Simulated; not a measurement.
# Simulated STM of Rh(210)

Aim: Tersoff-Hamann images and vacuum spectra of Rh(210).

Program: an electronic-structure code. Level of theory: plane-wave DFT, r2SCAN, built-in PAW, in the first sound run; inputs show where later runs differ. Results are calculated unless marked as measured.

**1. The starting structure**

The cell holds 11 atoms: 11 Rh. Its edges and angles: a = 3.800 Å, b = 4.654 Å, c = 25.497 Å, α = 90.0°, β = 90.0°, γ = 114.1°. Vacuum lies along c.

**2. Relaxation**

The structure is relaxed first, because levels and dipoles at a surface follow the positions of the outer atoms.

The input, input.yaml:

```yaml
crystal:
  lattice:
    - [3.8, 0.0, 0.0]
    - [-1.9, 4.24852916, 0.0]
    - [0.0, 0.0, 25.4970583145]
  atoms:
    - { symbol: Rh, position: [0.1, 0.2, 0.3333717912] }
    - { symbol: Rh, position: [0.8, 0.6, 0.3666974329] }
    - { symbol: Rh, position: [0.5, 0.0, 0.4000230747] }
    - { symbol: Rh, position: [0.2, 0.4, 0.4333487165] }
    - { symbol: Rh, position: [0.9, 0.8, 0.4666743582] }
    - { symbol: Rh, position: [0.6, 0.2, 0.5] }
    - { symbol: Rh, position: [0.3, 0.6, 0.5333256418] }
    - { symbol: Rh, position: [0.0, 0.0, 0.5666512835] }
    - { symbol: Rh, position: [0.7, 0.4, 0.5999769253] }
    - { symbol: Rh, position: [0.4, 0.8, 0.6333025671] }
    - { symbol: Rh, position: [0.1, 0.2, 0.6666282088] }
kpoints:
  mp_grid: { grid: [8, 7, 1] }
hamiltonian:
  xc: r2scan
scf:
  occupations: { method: fermi_dirac, width: 0.1 }
  convergence: { dr2_threshold: 1.0e-08 }
efield:
  axis: 3
  dipole_correction: true
  ramp_position: 0.97
  ramp_width: 0.06
relax:
  f_tol: 0.015
  max_steps: 90
  constraints: [{ sites: [0, 1, 2] }]
output:
  write_potential: true
  write_density: true
  volumetric_format: npy
```

Started as:

```bash
$ dft run input.yaml --threads 4 --pin off --max-ram 12288MiB --backend cpu --events-out ev --progress --plain --runs-dir out
```

Numbers of over 12 decimals in the logs are rounded to 6 here.

Output:

```text
Warning: crystal.symmetry: narrowed to the stabiliser of the k-point mesh — unitary ops 2 → 1; excluded 1 operation that carries a point of the 8×7×1 mesh (shift [0, 0, 0]) off the mesh (the run samples exactly the mesh kpoints.mp_grid names, as under crystal.symmetry.detect: false, and its converged state has the mesh's symmetry, not the crystal's; ε∞, the Born charges and the force constants of a linear response (`dielectric:` by the response, `phonons.method: dfpt`) are averaged over those of the crystal's operations that the state keeps within a tolerance, where `mesh_tensors`, `unaveraged_element` or `gamma_mean_max_change_ev_ang2` stands beside them; [rest of the remark cut]
Engine: dft, aarch64-unknown-linux-gnu
Pseudopotentials: kind: paw
Pseudopotential: Rh, paw, valence charge 17, recommended cutoff 500 eV (meta_gga), Rh.paw
Functional definition: r2SCAN
  parameter k0 = 0.174
  parameter k1 = 0.065
  parameter a1 = 4.9479
  exchange = r2scan_x(k0 = k0, k1 = k1, a1 = a1)
  correlation = r2scan_c
Crystal: 11 atoms, lattice volume = 411.635 Å³
Basis set: ecut = 500 eV, 10441 PW (Γ), exchange–correlation on 120×144×768 points (64 copies of the dense FFT grid, shifted against one another)
Bands: 113, of which v1, the nominal top of the filled ones, is band 94 counted from 1 (93 counted from 0)
Symmetry: 1 space group operations
k-points: 29 of 56 (time reversal used)
Non-local potential: Rh, projectors of the file, l = 0: 3, l = 1: 2, l = 2: 2, l = 3: 1
PAW form: soft (Blöchl's): semilocal exchange-correlation on the pseudo side does not see the compensation charge
PAW frozen core: Rh, regenerated for the run's functional (the file was generated under x = pbe(κ = 0.804, μ = 0.219515), c = pbe(β = 0.066725))
PAW one-centre angular grid: Rh, 590 points (default); XC on 160 Gauss nodes
Initial density: superposition of atomic densities (neutral atoms: chi_scale 0, normalization atom), corrected by the library's trained network
Initial wavefunctions: pseudopotential atomic-orbital guess
Functional: x = r2scan, c = r2scan; τ floored in thin density (d = 2e-4 eV/Å³)
SCF iter   1: F=—  HF=-70562.295256 eV  |F-HF|=—  |Δ(HF+E_count)|=         —  Δρ=8.87e-3  dr2=5.25e-1  dr2_τ=9.74e-2  ethr=1.77e-3  p=0.000 e·Å  D=7.11e-14 V/Å  ΔV_dip=-0.00 eV  dr2_dipole=7.81e-7  V_vac-E_F(+/−)=4.59/4.58 eV  ⟨swp⟩=8.2  Hψ=14402  notcnv=0  defer=50
efield: sawtooth ramp at fractional position 0.9700 (set: `efield.ramp_position`, or a place that a band, a saddle search or an elastic batch's reference lends), width 0.0600; the density the first Hamiltonian is built on has a dipole p = 0.000 e·Å; the dipole correction subtracts the counter field D = 7.11e-14 V/Å, which shifts the + side's vacuum level by -0.00 eV against the − side's; the planar-averaged density in the ramp window peaks in size at 1.8e-5 e/Å³
preconditioner: auto → LDOS  [metal: Δε(μ)=0.005 eV  Ē_g=5.520 eV  σ=0.100 eV  W_gap=0.01  n_scr=100 (ndim 8)  ℏωp=18.2 eV  f_vac=0.567  D(μ)=17.99/eV (n_scr^D=148)  β→1.0]
SCF iter   2: F=—  HF=-70562.399567 eV  |F-HF|=—  |Δ(HF+E_count)|=   1.04e-1  Δρ=2.08e-3  dr2=1.82e-2  dr2_τ=7.95e-3  ethr=2.81e-4  p=-0.000 e·Å  D=-1.47e-6 V/Å  ΔV_dip=0.00 eV  dr2_dipole=1.01e-6  V_vac-E_F(+/−)=4.59/4.59 eV  ⟨swp⟩=2.1  Hψ=4511  notcnv=0  defer=83
SCF iter   3: F=—  HF=-70562.406536 eV  |F-HF|=—  |Δ(HF+E_count)|=   6.97e-3  Δρ=1.03e-3  dr2=3.67e-3  dr2_τ=2.84e-4  ethr=9.74e-6  p=0.000 e·Å  D=8.22e-8 V/Å  ΔV_dip=-0.00 eV  dr2_dipole=1.77e-11  V_vac-E_F(+/−)=4.58/4.58 eV  ⟨swp⟩=2.8  Hψ=7030  notcnv=0  defer=83
SCF iter   4: F=—  HF=-70562.406174 eV  |F-HF|=—  |Δ(HF+E_count)|=   3.62e-4  Δρ=3.32e-4  dr2=3.77e-4  dr2_τ=2.56e-5  ethr=1.96e-6  p=0.000 e·Å  D=4.03e-7 V/Å  ΔV_dip=-0.00 eV  dr2_dipole=2.39e-9  V_vac-E_F(+/−)=4.56/4.56 eV  ⟨swp⟩=2.0  Hψ=4896  notcnv=0  defer=83
SCF iter   5: F=—  HF=-70562.406277 eV  |F-HF|=—  |Δ(HF+E_count)|=   1.03e-4  Δρ=1.63e-4  dr2=1.67e-4  dr2_τ=8.88e-6  ethr=2.02e-7  p=-0.000 e·Å  D=-1.41e-6 V/Å  ΔV_dip=0.00 eV  dr2_dipole=7.50e-11  V_vac-E_F(+/−)=4.55/4.55 eV  ⟨swp⟩=3.3  Hψ=7855  notcnv=0  defer=83
SCF iter   6: F=—  HF=-70562.406269 eV  |F-HF|=—  |Δ(HF+E_count)|=   8.02e-6  Δρ=3.64e-5  dr2=7.26e-6  dr2_τ=2.43e-7  ethr=8.90e-8  p=-0.000 e·Å  D=-6.59e-7 V/Å  ΔV_dip=0.00 eV  dr2_dipole=2.14e-9  V_vac-E_F(+/−)=4.55/4.55 eV  ⟨swp⟩=2.1  Hψ=4478  notcnv=0  defer=83
SCF iter   7: F=—  HF=-70562.407393 eV  |F-HF|=—  |Δ(HF+E_count)|=   1.12e-3  Δρ=1.43e-5  dr2=1.65e-6  dr2_τ=5.07e-8  ethr=3.88e-9  p=-0.000 e·Å  D=-4.29e-7 V/Å  ΔV_dip=0.00 eV  dr2_dipole=5.06e-11  V_vac-E_F(+/−)=4.55/4.55 eV  ⟨swp⟩=2.0  Hψ=5384  notcnv=0  defer=83
SCF iter   8: F=—  HF=-70562.407393 eV  |F-HF|=—  |Δ(HF+E_count)|=   3.27e-8  Δρ=6.13e-6  dr2=2.70e-7  dr2_τ=1.50e-8  ethr=8.84e-10  p=0.000 e·Å  D=5.04e-8 V/Å  ΔV_dip=-0.00 eV  dr2_dipole=7.00e-11  V_vac-E_F(+/−)=4.55/4.55 eV  ⟨swp⟩=2.0  Hψ=4692  notcnv=0  defer=83
SCF iter   9: F=—  HF=-70562.407393 eV  |F-HF|=—  |Δ(HF+E_count)|=   4.86e-8  Δρ=3.02e-6  dr2=5.95e-8  dr2_τ=2.56e-9  ethr=1.44e-10  p=-0.000 e·Å  D=-4.94e-8 V/Å  ΔV_dip=0.00 eV  dr2_dipole=3.26e-11  V_vac-E_F(+/−)=4.55/4.55 eV  ⟨swp⟩=2.6  Hψ=5293  notcnv=0  defer=83
SCF iter  10: F=-70562.407393 eV  HF=-70562.407393 eV  |F-HF|=3.56e-8  |Δ(HF+E_count)|=   1.36e-7  Δρ=1.30e-6  dr2=9.89e-9  dr2_τ=3.40e-10  ethr=5.35e-12  p=0.000 e·Å  D=1.20e-8 V/Å  ΔV_dip=-0.00 eV  dr2_dipole=4.44e-15  V_vac-E_F(+/−)=4.55/4.55 eV  ⟨swp⟩=8.0  Hψ=24194  notcnv=0
SCF 1 converged in 10 iterations: F = -70562.407393 eV  dr2 = 9.89e-9
  greatest PAW one-centre occupation: 1.000 electrons in one spin orbital (limit 2), on the Rh atom at site 10 (counted from 0), in its partial waves of l = 1
relax step   1: F+E_penalty+E_count = -70562.40739294 eV  Δ(F+E_penalty+E_count) = +0.000e0 eV  max|allowed force component| = 1.266e0 eV/Å  Δτ_max = 0.0000 Å  (10 SCF iters, accepted)
Initial density: handed on by an earlier stage of this run
Initial wavefunctions: those handed on with the density
SCF iter   1: F=—  HF=-70561.852616 eV  |F-HF|=—  |Δ(HF+E_count)|=         —  Δρ=2.47e-2  dr2=1.76e1  dr2_τ=6.91e0  ethr=3.10e-3  p=-0.000 e·Å  D=-4.26e-6 V/Å  ΔV_dip=0.00 eV  dr2_dipole=6.67e0  V_vac-E_F(+/−)=4.48/4.48 eV  ⟨swp⟩=4.0  Hψ=7925  notcnv=0  defer=85
[...]
SCF iter   4: F=—  HF=-70562.534802 eV  |F-HF|=—  |Δ(HF+E_count)|=   5.58e-5  Δρ=1.41e-4  dr2=1.25e-4  dr2_τ=6.62e-6  ethr=2.26e-7  p=-0.007 e·Å  D=-2.91e-3 V/Å  ΔV_dip=0.07 eV  dr2_dipole=2.01e-6  V_vac-E_F(+/−)=4.63/4.55 eV  ⟨swp⟩=2.6  Hψ=6718  notcnv=0  defer=85
SCF iter   5: F=—  HF=-70562.534783 eV  |F-HF|=—  |Δ(HF+E_count)|=   1.99e-5  Δρ=3.69e-5  dr2=1.47e-5  dr2_τ=6.11e-7  ethr=6.70e-8  p=-0.006 e·Å  D=-2.75e-3 V/Å  ΔV_dip=0.07 eV  dr2_dipole=2.65e-6  V_vac-E_F(+/−)=4.62/4.55 eV  ⟨swp⟩=2.8  Hψ=5784  notcnv=0  defer=85
SCF iter   6: F=—  HF=-70562.535916 eV  |F-HF|=—  |Δ(HF+E_count)|=   1.13e-3  Δρ=1.22e-5  dr2=1.68e-6  dr2_τ=5.21e-8  ethr=7.86e-9  p=-0.006 e·Å  D=-2.69e-3 V/Å  ΔV_dip=0.07 eV  dr2_dipole=8.41e-9  V_vac-E_F(+/−)=4.62/4.55 eV  ⟨swp⟩=2.2  Hψ=4766  notcnv=0  defer=85
SCF iter   7: F=—  HF=-70562.535916 eV  |F-HF|=—  |Δ(HF+E_count)|=   3.99e-7  Δρ=6.03e-6  dr2=1.76e-7  dr2_τ=1.28e-8  ethr=8.99e-10  p=-0.006 e·Å  D=-2.66e-3 V/Å  ΔV_dip=0.07 eV  dr2_dipole=2.73e-9  V_vac-E_F(+/−)=4.62/4.55 eV  ⟨swp⟩=2.0  Hψ=4847  notcnv=0  defer=85
SCF iter   8: F=—  HF=-70562.535917 eV  |F-HF|=—  |Δ(HF+E_count)|=   7.22e-8  Δρ=2.33e-6  dr2=2.55e-8  dr2_τ=1.15e-9  ethr=9.42e-11  p=-0.006 e·Å  D=-2.65e-3 V/Å  ΔV_dip=0.07 eV  dr2_dipole=1.61e-9  V_vac-E_F(+/−)=4.62/4.55 eV  ⟨swp⟩=2.2  Hψ=4994  notcnv=0  defer=85
SCF iter   9: F=-70562.535917 eV  HF=-70562.535917 eV  |F-HF|=1.62e-9  |Δ(HF+E_count)|=   1.85e-8  Δρ=6.55e-7  dr2=4.28e-9  dr2_τ=1.78e-10  ethr=5.35e-12  p=-0.006 e·Å  D=-2.65e-3 V/Å  ΔV_dip=0.07 eV  dr2_dipole=7.18e-10  V_vac-E_F(+/−)=4.62/4.55 eV  ⟨swp⟩=9.9  Hψ=23061  notcnv=0
SCF 4 converged in 9 iterations: F = -70562.535917 eV  dr2 = 4.28e-9
relax step   4: F+E_penalty+E_count = -70562.53591658 eV  Δ(F+E_penalty+E_count) = -9.755e-4 eV  max|allowed force component| = 1.219e-2 eV/Å  Δτ_max = 0.0159 Å  (9 SCF iters, accepted)
NSCF: frozen V_eff on 29 k-points
the band table was solved once a step of the walk had ended and its energy, with any forces and stress, was formed, with the checks that follow a solve (17282 applications of the Hamiltonian). They found nothing against the state; the energy, forces and stress were not computed again (output.eigenvalues in the input reference)
iter 1 solved again at ethr=2.26e-12 eV; its pass at ethr=3.10e-3 eV (dr2=4.22e-9 eV) is discarded
SCF iter   1: F=—  HF=-70562.535917 eV  |F-HF|=—  |Δ(HF+E_count)|=         —  Δρ=6.55e-7  dr2=4.29e-9  dr2_τ=1.78e-10  ethr=2.26e-12  p=-0.006 e·Å  D=-2.65e-3 V/Å  ΔV_dip=0.07 eV  dr2_dipole=7.18e-10  V_vac-E_F(+/−)=4.62/4.55 eV  ⟨swp⟩=2.0  Hψ=11744  notcnv=0
efield: sawtooth ramp at fractional position 0.9700 (kept from the solve that this one continues, or follows in the run), width 0.0600; the density the first Hamiltonian is built on has a dipole p = -0.006 e·Å; the dipole correction subtracts the counter field D = -2.65e-3 V/Å, which shifts the + side's vacuum level by +0.07 eV against the − side's; the planar-averaged density in the ramp window peaks in size at 2.5e-5 e/Å³
preconditioner: auto → LDOS  [metal: Δε(μ)=0.018 eV  Ē_g=5.588 eV  σ=0.100 eV  W_gap=0.04  n_scr=100 (ndim 8)  ℏωp=18.2 eV  f_vac=0.574  D(μ)=17.32/eV (n_scr^D=128)  β→1.0]
SCF iter   2: F=-70562.535917 eV  HF=-70562.535917 eV  |F-HF|=1.70e-9  |Δ(HF+E_count)|=   2.50e-9  Δρ=5.92e-7  dr2=2.66e-9  dr2_τ=9.59e-11  ethr=2.26e-12  p=-0.006 e·Å  D=-2.65e-3 V/Å  ΔV_dip=0.07 eV  dr2_dipole=2.20e-10  V_vac-E_F(+/−)=4.62/4.55 eV  ⟨swp⟩=9.0  Hψ=21515  notcnv=0
SCF 5 converged in 2 iterations: F = -70562.535917 eV  dr2 = 2.66e-9
NSCF: frozen V_eff on 29 k-points
the band table was solved once a step of the walk had ended and its energy, with any forces and stress, was formed, with the checks that follow a solve (15533 applications of the Hamiltonian). They found nothing against the state; the energy, forces and stress were not computed again (output.eigenvalues in the input reference)
WARN: The output density's exchange-correlation potential varies sharply where the density is thin. Do not read a vacuum level from v_tot or v_xc, or from such a field of the output density. On a cell that repeats whose density bears no net charge and no dipole along the vacuum's axis use v_es (v_loc + v_h of the components); under efield.dipole_correction with no amplitude use v_es + v_field, which holds any externa [...]
SCF converged after 2 iterations
Free energy (F): -70562.535917 eV
Harris-Foulkes:  -70562.535917 eV  (|F-HF|=1.70e-9)
Internal energy: -70561.961184 eV  (E = F + TS)
E sigma→0 (E₀):  -70562.248550 eV
Entropy (-TS):   -0.574733 eV (-52.248 meV/atom)
Fermi energy:    5.240148 eV
Dipole field:    D = -0.002632 V/Å  (p = -0.005986 e·Å, saw-weighted, corrected)
Work function:   Φ+ = 4.6204 eV   Φ− = 4.5534 eV
Levels:          The Fermi level and band energies are counted from a zero that moves with the ramp; work functions are not
--- Per-component energies (eV) ---
  E_band       = -4249.957661
  E_kinetic    = 6298.038453
  E_local      = -355974.427324  (includes V_loc(G=0)·N_el)
  E_nonlocal   = 3921.409336
  E_hartree    = 173871.749058
  E_xc         = -2375.577674
  E_vxc        = -3442.457230  (∫ρ·V_xc dr)
  E_paw        = -39651.215614  (= ΣΔE_a)
  E_vpaw       = -3029.741500  (= ΣTr[D̂ρ^β])
  E_aug_tail   = 0.007203  (compensation charges beyond the density's cutoff)
  E_vtau       = 233.731476  (kinetic-family band-sum trace: ∫τ·v_τ [+ j·A + Jᵃ·Aᵃ] dr)
  E_efield     = 0.000008  (sawtooth field / dipole correction)
  E_vefield    = -0.022456  (∫n·V_field dr)
  E_ewald      = 143352.124926
  E_core_change = -4.069554  (= ΣΔE_core)
  E_smearing   = -0.574733  (= −TS)
  E_closure    = 0.000000  (closes the sum)
  Σ components = -70562.535917   (vs F -70562.535917, Δ=0.00e0)
--- Forces (eV/Å), atoms counted from 1 ---
  atom   1  Rh    -0.00508704    -0.00138259     1.05536433
  atom   2  Rh     0.00544502    -0.02604079    -0.19836377
  atom   3  Rh     0.00006982     0.03104333    -0.85492540
  atom   4  Rh    -0.00040736    -0.00161990     0.01115253
  atom   5  Rh     0.00021117    -0.00336476    -0.00088432
  atom   6  Rh    -0.00001813     0.00444011     0.00377009
  atom   7  Rh     0.00054726     0.00446528     0.00759641
  atom   8  Rh     0.00028508     0.00326934    -0.00851492
  atom   9  Rh    -0.00057308    -0.00699768    -0.00966753
  atom  10  Rh    -0.00107107    -0.01218655    -0.00587025
  atom  11  Rh     0.00059822     0.00837283     0.00038676
  max |Σ_I F_I| component: 4.39e-5 eV/Å
--- Band table (eV; the first three rows and the last of 29) ---
  k-point 0: bands = [... 90 lower, 4.7531, 5.0558, 5.1179, 5.2563, 5.3444, 5.6134, 5.6772, 5.7362, ... 15 higher]
  k-point 1: bands = [... 90 lower, 4.8477, 5.0164, 5.0229, 5.2740, 5.4188, 5.4855, 5.5140, 5.5521, ... 15 higher]
  k-point 2: bands = [... 90 lower, 5.0307, 5.0618, 5.1153, 5.3455, 5.3732, 5.3839, 5.5161, 5.5858, ... 15 higher]
  k-point 28: bands = [... 90 lower, 4.9138, 5.0816, 5.1787, 5.3270, 5.3706, 5.4726, 5.5664, 5.6810, ... 15 higher]
--- Relaxed structure (4 steps of the walk, 4 accepted, 0 SCFs on fresh bases) ---
  F+E_penalty+E_count = -70562.53591658 eV   max|allowed force component| = 1.219e-2 eV/Å
  atoms:
    - { symbol: Rh, position: [0.1, 0.2, 0.3333717912] }
    - { symbol: Rh, position: [0.8, 0.6, 0.366697] }
    - { symbol: Rh, position: [0.5, 0.0, 0.4000230747] }
    - { symbol: Rh, position: [0.201380, 0.402127, 0.431184] }
    - { symbol: Rh, position: [0.902458, 0.804503, 0.465399] }
    - { symbol: Rh, position: [0.600912, 0.201070, 0.498852] }
    - { symbol: Rh, position: [0.297933, 0.595004, 0.530983] }
    - { symbol: Rh, position: [-0.00138802, -0.00370992, 0.564536] }
    - { symbol: Rh, position: [0.702892, 0.404219, 0.599817] }
    - { symbol: Rh, position: [0.400850, 0.800667, 0.629893] }
    - { symbol: Rh, position: [0.100811, 0.199813, 0.659543] }
```

Run time: 13 min. Hardware: 4 threads of Arm Neoverse N1, shared host; peak memory 3.2 GiB; 50 min of CPU time.

The steps of the relaxation:

| step | energy less that of the first step (eV) | largest force component (eV/Å) |
| --- | --- | --- |
| 1 | 0.0000 | 1.2657 |
| 2 | -0.1091 | 0.5150 |
| 3 | -0.1275 | 0.0725 |
| 4 | -0.1285 | 0.0122 |

The atoms that moved most (Å):

```csv
atom,dx,dy,dz,length
Rh11,0.003,-0.001,-0.181,0.181
Rh10,0.002,0.003,-0.087,0.087
Rh7,0.002,-0.021,-0.060,0.063
Rh8,0.002,-0.016,-0.054,0.056
Rh4,0.001,0.009,-0.055,0.056
Rh5,0.001,0.019,-0.033,0.038
Rh6,0.001,0.005,-0.029,0.030
Rh9,0.003,0.018,-0.004,0.019
```

Numbers from this step:

* energy at zero smearing: -70562.2486 eV
* work function, upper face: 4.620 eV
* work function, lower face: 4.553 eV
* dipole along the normal: -0.005986 e·Å
* step between the vacuum levels: 0.06708 eV

The relaxation took 4 steps and lowered the energy by 0.13 eV; the largest force on the free atoms ends at 0.012 eV/Å.

The work function of the upper face is 4.62 eV.

[end of part 1 of 3]

[Logs are printed without paths, hosts, clocks, repeated set-up lines and the standing remarks that a program may print on its own settings, such as how far it seeks lower states.]

[Hosts, paths, dates, database ids (printed as entryN), source tags and the programs' standing remarks are cut or masked in the printed files.]
